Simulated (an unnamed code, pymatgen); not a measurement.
## Simulating diffraction from NiPbS3

Aim: the powder lines of NiPbS3, from the structure by a short script. The structure is made up (other elements in a known structure type) and was relaxed with DFT (PBEsol) in that symmetry; it need not be stable.

Library: pymatgen 2026.9.24; kinematic powder X-ray diffraction, neutral independent atoms without anomalous dispersion, Lorentz-polarisation factor of an unpolarised beam without monochromator. For the neutron runs: kinematic powder neutron diffraction, constant wavelength, bound coherent scattering lengths of natural elements, Lorentz factor 1/(sin² θ cos θ), nuclear scattering alone.

## Run 1: Cu Kα (mean) X-rays, λ = 1.54184 Å

File run.py:

```python
from pymatgen.analysis.diffraction.xrd import XRDCalculator
from pymatgen.core import Lattice, Structure

s = Structure.from_spacegroup(
    "Pm-3m", Lattice.cubic(4.5106),
    ["Pb", "Ni", "S"],
    [[0, 0, 0],
     [0.5, 0.5, 0.5],
     [0.5, 0.5, 0]], tol=1e-3)
print(s.composition.formula, "|", len(s), "sites | density %.3f g/cm^3" % s.density)
calc = XRDCalculator(wavelength="CuKa", debye_waller_factors={"Pb": 0.24, "Ni": 0.27, "S": 0.39})
pat = calc.get_pattern(s, two_theta_range=(0, 125))
print("2theta      d       I   hkl x multiplicity")
for tt, d, i, hkls in zip(pat.x, pat.d_hkls, pat.y, pat.hkls):
    if i >= 0.1:
        print("%7.3f %7.4f %7.2f  " % (tt, d, i) + " ".join("(" + " ".join(map(str, h["hkl"])) + ")x%d" % h["multiplicity"] for h in hkls))
```

```console
$ python run.py
```

```text
Ni1 Pb1 S3 | 5 sites | density 6.552 g/cm^3
2theta      d       I   hkl x multiplicity
 19.682  4.5106   20.75  (1 0 0)x6
 27.975  3.1895  100.00  (1 1 0)x12
 34.439  2.6042   39.52  (1 1 1)x8
 39.976  2.2553   46.36  (2 0 0)x6
 44.937  2.0172   12.21  (2 1 0)x24
 49.499  1.8414   42.61  (2 1 1)x24
 57.817  1.5947   29.72  (2 2 0)x12
 61.693  1.5035    6.44  (3 0 0)x6 (2 2 1)x24
 65.432  1.4264   18.14  (3 1 0)x24
 69.062  1.3600   14.95  (3 1 1)x24
 72.607  1.3021    9.81  (2 2 2)x8
 76.083  1.2510    2.97  (3 2 0)x24
 79.509  1.2055   20.71  (3 2 1)x48
 86.259  1.1277    4.73  (4 0 0)x6
 89.609  1.0940    4.27  (4 1 0)x24 (3 2 2)x24
 92.958  1.0632   11.11  (3 3 0)x12 (4 1 1)x24
 96.317  1.0348    7.30  (3 3 1)x24
 99.698  1.0086   15.05  (4 2 0)x24
103.113  0.9843    3.76  (4 2 1)x48
106.576  0.9617    6.49  (3 3 2)x24
113.712  0.9207   14.49  (4 2 2)x24
117.423  0.9021    2.49  (5 0 0)x6 (4 3 0)x24
121.264  0.8846   20.55  (5 1 0)x24 (4 3 1)x48
```

Run time: 1.4 s on 4 threads of Arm Neoverse V1, with other jobs on the host, peak memory 0.17 GiB.

23 lines are printed; the strongest is 110 at 27.98° (d = 3.189 Å).

## Run 2: neutrons of λ = 1.225 Å

sample.cif:

```cif
data_sample
_cell_length_a 4.51060
_cell_length_b 4.51060
_cell_length_c 4.51060
_cell_angle_alpha 90.0000
_cell_angle_beta 90.0000
_cell_angle_gamma 90.0000
_space_group_name_H-M_alt 'Pm-3m'
_space_group_IT_number 221
loop_
_space_group_symop_operation_xyz
  'x,y,z'
  '-x,-y,-z'
  '-y,x,z'
  'y,-x,-z'
  '-x,-y,z'
  'x,y,-z'
  'y,-x,z'
  '-y,x,-z'
  'x,-y,-z'
  '-x,y,z'
  '-y,-x,-z'
  'y,x,z'
  '-x,y,-z'
  'x,-y,z'
  'y,x,-z'
  '-y,-x,z'
  'z,x,y'
  '-z,-x,-y'
  'z,-y,x'
  '-z,y,-x'
  'z,-x,-y'
  '-z,x,y'
  'z,y,-x'
  '-z,-y,x'
  '-z,x,-y'
  'z,-x,y'
  '-z,-y,-x'
  'z,y,x'
  '-z,-x,y'
  'z,x,-y'
  '-z,y,x'
  'z,-y,-x'
  'y,z,x'
  '-y,-z,-x'
  'x,z,-y'
  '-x,-z,y'
  '-y,z,-x'
  'y,-z,x'
  '-x,z,y'
  'x,-z,-y'
  '-y,-z,x'
  'y,z,-x'
  '-x,-z,-y'
  'x,z,y'
  'y,-z,-x'
  '-y,z,x'
  'x,-z,y'
  '-x,z,-y'
loop_
_atom_site_label
_atom_site_type_symbol
_atom_site_fract_x
_atom_site_fract_y
_atom_site_fract_z
_atom_site_occupancy
  Pb1 Pb 0.000000 0.000000 0.000000 1
  Ni1 Ni 0.500000 0.500000 0.500000 1
  S1 S 0.500000 0.500000 0.000000 1
```

File run.py:

```python
from pymatgen.analysis.diffraction.neutron import NDCalculator
from pymatgen.core import Structure

s = Structure.from_file("sample.cif")
print(s.composition.formula, "|", len(s), "sites | density %.3f g/cm^3" % s.density)
calc = NDCalculator(wavelength=1.225)
pat = calc.get_pattern(s, two_theta_range=(0, 70))
print("2theta      d       I   hkl x multiplicity")
for tt, d, i, hkls in zip(pat.x, pat.d_hkls, pat.y, pat.hkls):
    if i >= 0.1:
        print("%7.3f %7.4f %7.2f  " % (tt, d, i) + " ".join("(" + " ".join(map(str, h["hkl"])) + ")x%d" % h["multiplicity"] for h in hkls))
```

```console
$ python run.py
```

```text
Ni1 Pb1 S3 | 5 sites | density 6.552 g/cm^3
2theta      d       I   hkl x multiplicity
 15.609  4.5106    4.88  (1 0 0)x6
 22.143  3.1895  100.00  (1 1 0)x12
 27.207  2.6042    9.23  (1 1 1)x8
 31.517  2.2553   71.57  (2 0 0)x6
 35.353  2.0172    4.06  (2 1 0)x24
 38.856  1.8414   69.38  (2 1 1)x24
 45.173  1.5947   74.60  (2 2 0)x12
 48.080  1.5035    2.94  (3 0 0)x6 (2 2 1)x24
 50.860  1.4264   43.47  (3 1 0)x24
 53.535  1.3600    8.22  (3 1 1)x24
 56.120  1.3021   34.69  (2 2 2)x8
 58.629  1.2510    1.71  (3 2 0)x24
 61.073  1.2055   65.11  (3 2 1)x48
 65.799  1.1277   20.51  (4 0 0)x6
 68.095  1.0940    2.75  (4 1 0)x24 (3 2 2)x24
```

It took 1.4 s on 4 threads of Arm Neoverse V1, on a shared host, peak memory 0.17 GiB.

15 lines are printed; the strongest is 110 at 22.14° (d = 3.189 Å).

**Reading.** The cell of run 1 is cubic, Pm-3m. In the true structure no condition holds for general hkl: the lattice is primitive. The space group sets no further condition on zones or rows. Absences alone leave P23, Pm-3, P432, P-43m and Pm-3m; intensities must choose among them.

[Logs are printed without paths, hosts, clocks, repeated set-up lines and the standing remarks that a program may print on its own settings, such as how far it seeks lower states.]

[A formula made up here can match a known compound.]
